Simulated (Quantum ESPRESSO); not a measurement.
# ZnCd3Te4 (ordered alloy, x = 0.25, cubic ordering, run in its primitive cell, cell built by hand): band edges, effective masses and transport, part 6 of 7

How do electrons and holes move in ZnCd3Te4 (ordered alloy, x = 0.25, cubic ordering, run in its primitive cell, cell built by hand)? Find the band edges, their curvature and the transport coefficients against doping.

Quantum ESPRESSO 7.5; DFT PBEsol, scalar-relativistic, plane waves, GBRV ultrasoft pseudopotentials.

So far, gap on the ground-state mesh (eV): step 2 (a first look on a coarse mesh) 0.718; step 3 (relaxing cell and atoms, occupations fixed, SCF threshold …) 0.738. The relaxed cell has a = 6.392 Å (conventional setting).

The structure was built from a prototype and need not be the compound's stable phase.

## (7) Effective masses

Central differences along 13 directions give the curvature at each extremum. Two step lengths are used, which the caption names.

File bands.in:

```
&CONTROL
  verbosity = 'high'
  calculation = 'bands'
  prefix      = 'x'
  outdir      = './tmp'
  pseudo_dir  = './pseudo'
/
&SYSTEM
  nbnd = 54
  ibrav       = 0
  nat         = 8
  ntyp        = 3
  ecutwfc     = 45.0
  ecutrho     = 270.0
  occupations = 'fixed'
/
&ELECTRONS
  diago_full_acc = .true.
  diago_thr_init = 1.0d-9
  conv_thr         = 1.0d-12
  mixing_beta      = 0.7
  electron_maxstep = 100
/
ATOMIC_SPECIES
 Zn     65.3800  Zn.upf
 Cd    112.4140  Cd.upf
 Te    127.6000  Te.upf
CELL_PARAMETERS angstrom
     6.391720715    0.000000000    0.000000000
     0.000000000    6.391720715    0.000000000
     0.000000000    0.000000000    6.391720715
ATOMIC_POSITIONS crystal
 Zn     0.000000000   0.000000000   0.000000000
 Cd     0.000000000   0.500000000   0.500000000
 Cd     0.500000000   0.000000000   0.500000000
 Cd     0.500000000   0.500000000   0.000000000
 Te     0.239550093   0.239550093   0.239550093
 Te     0.239550093   0.760449907   0.760449907
 Te     0.760449907   0.239550093   0.760449907
 Te     0.760449907   0.760449907   0.239550093
K_POINTS crystal
 159
   0.000000000  0.000000000  0.000000000 1
   0.008138192  0.000000000  0.000000000 1
   0.000000000  0.008138192  0.000000000 1
   0.000000000  0.000000000  0.008138192 1
   0.005754570  0.005754570  0.000000000 1
   0.005754570 -0.005754570  0.000000000 1
   0.005754570  0.000000000  0.005754570 1
   0.005754570  0.000000000 -0.005754570 1
      [... 151 more points cut here ...]
```

Run with:

```
OMP_NUM_THREADS=1 mpirun -n 4 pw.x -nk 4 -in bands.in > bands.out
```

The program printed:

```text
[banner, memory and clock lines left out]
Program PWSCF v.7.5

     Atomic positions and unit cell read from directory:
     ./tmp/x.save/

     Message from routine setup:
     using ibrav=0 with symmetry is DISCOURAGED, use correct ibrav instead

     G-vector sticks info

     bravais-lattice index     =            0
     lattice parameter (alat)  =      12.0786  a.u.
     unit-cell volume          =    1762.1788 (a.u.)^3
     number of atoms/cell      =            8
     number of atomic types    =            3
     number of electrons       =        80.00
     number of Kohn-Sham states=           54
     kinetic-energy cutoff     =      45.0000  Ry
     charge density cutoff     =     270.0000  Ry
     Exchange-correlation= SLA  PW   PSX  PSC
                           (   1   4  10   8   0   0   0)

     celldm(1)=  12.078602  celldm(2)=   0.000000  celldm(3)=   0.000000
     celldm(4)=   0.000000  celldm(5)=   0.000000  celldm(6)=   0.000000

     crystal axes: (cart. coord. in units of alat)
               a(1) = (   1.000000   0.000000   0.000000 )
               a(2) = (   0.000000   1.000000   0.000000 )
               a(3) = (   0.000000   0.000000   1.000000 )

     reciprocal axes: (cart. coord. in units 2 pi/alat)
               b(1) = (  1.000000  0.000000  0.000000 )
               b(2) = (  0.000000  1.000000  0.000000 )
               b(3) = (  0.000000  0.000000  1.000000 )

     PseudoPot. # 1 for Zn read from file:
     ./pseudo/Zn.upf
     Pseudo is Ultrasoft, Zval = 20.0
     Using radial grid of  943 points,  6 beta functions with:
                l(1) =   0
                l(2) =   0
                l(3) =   1
                l(4) =   1
                l(5) =   2
                l(6) =   2
     Q(r) pseudized with  8 coefficients,  rinner =    1.100   1.100   1.100
                                                       1.100   1.100

     PseudoPot. # 2 for Cd read from file:
     ./pseudo/Cd.upf
     Pseudo is Ultrasoft + core correction, Zval = 12.0
     Using radial grid of  889 points,  6 beta functions with:
                l(1) =   0
                l(2) =   0
                l(3) =   1
                l(4) =   1
                l(5) =   2
                l(6) =   2
     Q(r) pseudized with  6 coefficients,  rinner =    1.000   1.000   1.000
                                                       1.000   1.000

     PseudoPot. # 3 for Te read from file:
     ./pseudo/Te.upf
     Pseudo is Ultrasoft + core correction, Zval =  6.0
     Using radial grid of  891 points,  5 beta functions with:
                l(1) =   0
                l(2) =   0
                l(3) =   1
                l(4) =   1
                l(5) =   2
     Q(r) pseudized with  6 coefficients,  rinner =    1.800   1.800   1.800
                                                       1.800   1.800

     atomic species   valence    mass     pseudopotential
     Zn               20.00    65.38000     Zn( 1.00)
     Cd               12.00   112.41400     Cd( 1.00)
     Te                6.00   127.60000     Te( 1.00)

     24 Sym. Ops. (no inversion) found

   Cartesian axes

     site n.     atom                  positions (alat units)
         1        Zn     tau(   1) = (   0.0000000   0.0000000   0.0000000  )
         2        Cd     tau(   2) = (   0.0000000   0.5000000   0.5000000  )
         3        Cd     tau(   3) = (   0.5000000   0.0000000   0.5000000  )
         4        Cd     tau(   4) = (   0.5000000   0.5000000   0.0000000  )
         5        Te     tau(   5) = (   0.2395501   0.2395501   0.2395501  )
         6        Te     tau(   6) = (   0.2395501   0.7604499   0.7604499  )
         7        Te     tau(   7) = (   0.7604499   0.2395501   0.7604499  )
         8        Te     tau(   8) = (   0.7604499   0.7604499   0.2395501  )

   Crystallographic axes

     site n.     atom                  positions (cryst. coord.)
         1        Zn     tau(   1) = (  0.0000000  0.0000000  0.0000000  )
         2        Cd     tau(   2) = (  0.0000000  0.5000000  0.5000000  )
         3        Cd     tau(   3) = (  0.5000000  0.0000000  0.5000000  )
         4        Cd     tau(   4) = (  0.5000000  0.5000000  0.0000000  )
         5        Te     tau(   5) = (  0.2395501  0.2395501  0.2395501  )
         6        Te     tau(   6) = (  0.2395501  0.7604499  0.7604499  )
         7        Te     tau(   7) = (  0.7604499  0.2395501  0.7604499  )
         8        Te     tau(   8) = (  0.7604499  0.7604499  0.2395501  )

     number of k points=   159
                       cart. coord. in units 2pi/alat
        k(    1) = (   0.0000000   0.0000000   0.0000000), wk =   0.0125786
        k(    2) = (   0.0081382   0.0000000   0.0000000), wk =   0.0125786
        k(    3) = (   0.0000000   0.0081382   0.0000000), wk =   0.0125786
        k(    4) = (   0.0000000   0.0000000   0.0081382), wk =   0.0125786
        k(    5) = (   0.0057546   0.0057546   0.0000000), wk =   0.0125786
        k(    6) = (   0.0057546  -0.0057546   0.0000000), wk =   0.0125786
        [...]

                       cryst. coord.
        k(    1) = (   0.0000000   0.0000000   0.0000000), wk =   0.0125786
        k(    2) = (   0.0081382   0.0000000   0.0000000), wk =   0.0125786
        k(    3) = (   0.0000000   0.0081382   0.0000000), wk =   0.0125786
        k(    4) = (   0.0000000   0.0000000   0.0081382), wk =   0.0125786
        k(    5) = (   0.0057546   0.0057546   0.0000000), wk =   0.0125786
        k(    6) = (   0.0057546  -0.0057546   0.0000000), wk =   0.0125786
        [...]

     Dense  grid:   131995 G-vectors     FFT dimensions: (  64,  64,  64)

     Smooth grid:    71999 G-vectors     FFT dimensions: (  54,  54,  54)

     Dynamical RAM for                 wfc:       7.40 MB

     Dynamical RAM for     wfc (w. buffer):       7.40 MB

     Dynamical RAM for           str. fact:       6.04 MB

     Dynamical RAM for           local pot:       0.00 MB

     Dynamical RAM for          nlocal pot:      17.00 MB

     Dynamical RAM for                qrad:       3.96 MB

     Dynamical RAM for          rho,v,vnew:      12.04 MB

     Dynamical RAM for           G-vectors:       8.10 MB

     Dynamical RAM for          h,s,v(r/c):       0.53 MB

     Dynamical RAM for          <psi|beta>:       0.10 MB

     Dynamical RAM for                 psi:      14.80 MB

     Dynamical RAM for                hpsi:      14.80 MB

     Dynamical RAM for                spsi:      14.80 MB

     Dynamical RAM for      wfcinit/wfcrot:      14.87 MB

     Dynamical RAM for           addusdens:      97.18 MB

     The potential is recalculated from file :
     ./tmp/x.save/charge-density

     negative rho (up, down):  6.214E-02 0.000E+00
     Starting wfcs are   56 randomized atomic wfcs

     Band Structure Calculation
     Davidson diagonalization with overlap

     Computing kpt #:     1  of    40 on this pool

     Computing kpt #:     2  of    40 on this pool

     Computing kpt #:     3  of    40 on this pool

     Computing kpt #:     4  of    40 on this pool

     Computing kpt #:     5  of    40 on this pool

     Computing kpt #:     6  of    40 on this pool

     Computing kpt #:     7  of    40 on this pool

     Computing kpt #:     8  of    40 on this pool

     Computing kpt #:     9  of    40 on this pool

     Computing kpt #:    10  of    40 on this pool

     Computing kpt #:    11  of    40 on this pool

     Computing kpt #:    12  of    40 on this pool

     Computing kpt #:    13  of    40 on this pool

     Computing kpt #:    14  of    40 on this pool

     Computing kpt #:    15  of    40 on this pool

     Computing kpt #:    16  of    40 on this pool

[...]
Computing kpt #:    33  of    40 on this pool

     Computing kpt #:    34  of    40 on this pool

     Computing kpt #:    35  of    40 on this pool

     Computing kpt #:    36  of    40 on this pool

     Computing kpt #:    37  of    40 on this pool

     Computing kpt #:    38  of    40 on this pool

     Computing kpt #:    39  of    40 on this pool

     Computing kpt #:    40  of    40 on this pool

     ethr =  1.00E-09,  avg # of iterations = 72.6

     End of band structure calculation

          k = 0.0000 0.0000 0.0000 (  9045 PWs)   bands (ev):

  -120.1312 -74.4559 -74.4559 -74.4559  -6.1637  -5.4636  -5.4636  -5.4636
    -2.9865  -2.9865  -2.9865  -2.8741  -2.8486  -2.8486  -2.8486  -2.8404
    -2.8404  -2.7560  -2.7560  -2.7224  -2.4931  -2.4931  -2.4931  -1.4205
    -1.4205  -1.3939  -1.3939  -1.3939   0.3520   0.8622   0.8622   3.1894
     3.1894   3.1894   3.3112   3.3112   3.3112   5.1939   5.1939   5.1939
     5.9323   7.5470   7.5470   7.6479   7.6479   7.6479   7.9103   9.6905
     9.6905   9.6905  12.6645  14.0844  14.1285  14.1285

          k = 0.0081 0.0000 0.0000 (  9045 PWs)   bands (ev):

  -120.1312 -74.4559 -74.4559 -74.4559  -6.1635  -5.4638  -5.4636  -5.4636
    -2.9865  -2.9865  -2.9865  -2.8741  -2.8487  -2.8486  -2.8486  -2.8404
    -2.8403  -2.7560  -2.7560  -2.7224  -2.4932  -2.4931  -2.4931  -1.4205
    -1.4205  -1.3940  -1.3939  -1.3939   0.3523   0.8623   0.8626   3.1891
     3.1893   3.1893   3.3107   3.3112   3.3112   5.1899   5.1935   5.1935
     5.9363   7.5473   7.5479   7.6481   7.6488   7.6488   7.9111   9.6896
     9.6913   9.6913  12.6659  14.0817  14.1250  14.1259

          k = 0.0000 0.0081 0.0000 (  9045 PWs)   bands (ev):

  -120.1312 -74.4559 -74.4559 -74.4559  -6.1635  -5.4638  -5.4636  -5.4636
    -2.9865  -2.9865  -2.9865  -2.8741  -2.8487  -2.8486  -2.8486  -2.8404
    -2.8403  -2.7560  -2.7560  -2.7224  -2.4932  -2.4931  -2.4931  -1.4205
    -1.4205  -1.3940  -1.3939  -1.3939   0.3523   0.8623   0.8626   3.1891
[...]
9.6913   9.6913  12.6659  14.0817  14.1250  14.1259

          k = 0.0000 0.0000 0.0081 (  9045 PWs)   bands (ev):

[...]
3.1893   3.1893   3.3107   3.3112   3.3112   5.1899   5.1935   5.1935
     5.9363   7.5473   7.5479   7.6481   7.6488   7.6488   7.9111   9.6896
     9.6913   9.6913  12.6659  14.0817  14.1250  14.1259

     [... levels at further points cut ...]
          k = 0.0176-0.0176-0.0176 (  9015 PWs)   bands (ev):

  -120.1312 -74.4559 -74.4559 -74.4558  -6.1622  -5.4643  -5.4641  -5.4641
    -2.9864  -2.9864  -2.9862  -2.8737  -2.8494  -2.8494  -2.8489  -2.8398
    -2.8398  -2.7561  -2.7561  -2.7225  -2.4936  -2.4936  -2.4933  -1.4206
    -1.4206  -1.3945  -1.3939  -1.3939   0.3559   0.8657   0.8657   3.1834
     3.1888   3.1888   3.3074   3.3074   3.3140   5.1349   5.1911   5.1911
     5.9851   7.5547   7.5547   7.6519   7.6587   7.6587   7.9225   9.6875
     9.6958   9.6958  12.6840  14.0457  14.0866  14.0866

     XML data file, pseudopotentials, collected wavefunctions
```

Wall time 9.9 min (4 MPI ranks of Arm Neoverse V1, shared host); peak memory 0.17 GiB; 40 min of CPU time.

Numbers from this step:

| Item | Value |
| --- | --- |
| gap | 0.7383 eV |
| least direct gap at the extrema | 0.7383 eV |

Principal masses from central differences at 0.008 and 0.03 1/Å; none where several bands meet, where no mass tensor could be fitted or where the gap at the point is too small for a parabola; 0.04 and 0.08 1/Å away from Γ, extrapolated to zero step, since the plane-wave count jumps with k. Band extrema:

```csv
band,point,k1,k2,k3,valleys in the zone,degeneracy,E - E_VBM (eV),direct gap there (eV),m1 (m_e),m2 (m_e),m3 (m_e),DOS mass of one valley (m_e),conductivity mass (m_e),non-parabolicity (1/eV)
conduction,Γ,0,0,0,1,1,0.7383,0.7383,0.0602,0.0602,0.0602,0.0602,0.0602,1.4
conduction,R,-0.5,-0.5,-0.5,1,1,1.552,2.199,0.22,0.22,0.22,0.22,0.22,-
valence,Γ,0,0,0,1,3,0,0.7383,-,-,-,-,-,-
```

Cartesian directions of the cell. Directional masses, by row:

| band | point | branch from the edge | offset from the edge (eV) | m along 100 (m_e) | m along 010 (m_e) | m along 001 (m_e) | m along 110 (m_e) | m along 101 (m_e) | m along 011 (m_e) | m along 111 (m_e) |
| --- | --- | --- | --- | --- | --- | --- | --- | --- | --- | --- |
| conduction | Γ | 1 | 0 | 0.0602 | 0.0602 | 0.0602 | 0.0602 | 0.0602 | 0.0602 | 0.0603 |
| conduction | R | 1 | 0 | 0.219 | 0.219 | 0.219 | 0.221 | 0.221 | 0.221 | 0.218 |
| valence | Γ | 1 | 0 | 0.54 | 0.54 | 0.54 | 3.04 | 3.04 | 3.04 | 1.2 |
| valence | Γ | 2 | 0 | 0.54 | 0.54 | 0.54 | 0.54 | 0.54 | 0.54 | 1.2 |
| valence | Γ | 3 | 0 | 0.0611 | 0.0611 | 0.0611 | 0.0559 | 0.0559 | 0.0559 | 0.0544 |

The band alignment (eV, zero at the valence-band maximum):

```csv
,energy (eV)
conduction Γ,0.74
conduction R,1.55
valence Γ,0.00
valence Γ,0.00
valence Γ,0.00
```

The refined gap is 0.738 eV, within a few meV of the value on the ground-state mesh. The valence top is threefold here, which spin–orbit coupling would split.

[end of part 6 of 7]

[Launcher and loader lines and one remark on files are left out of these logs.]

[Logs are printed without paths, hosts, clocks, repeated set-up lines and the standing remarks that a program may print on its own settings, such as how far it seeks lower states.]

[Hosts, paths, dates, database ids (printed as entryN), source tags and the programs' standing remarks are cut or masked in the printed files.]
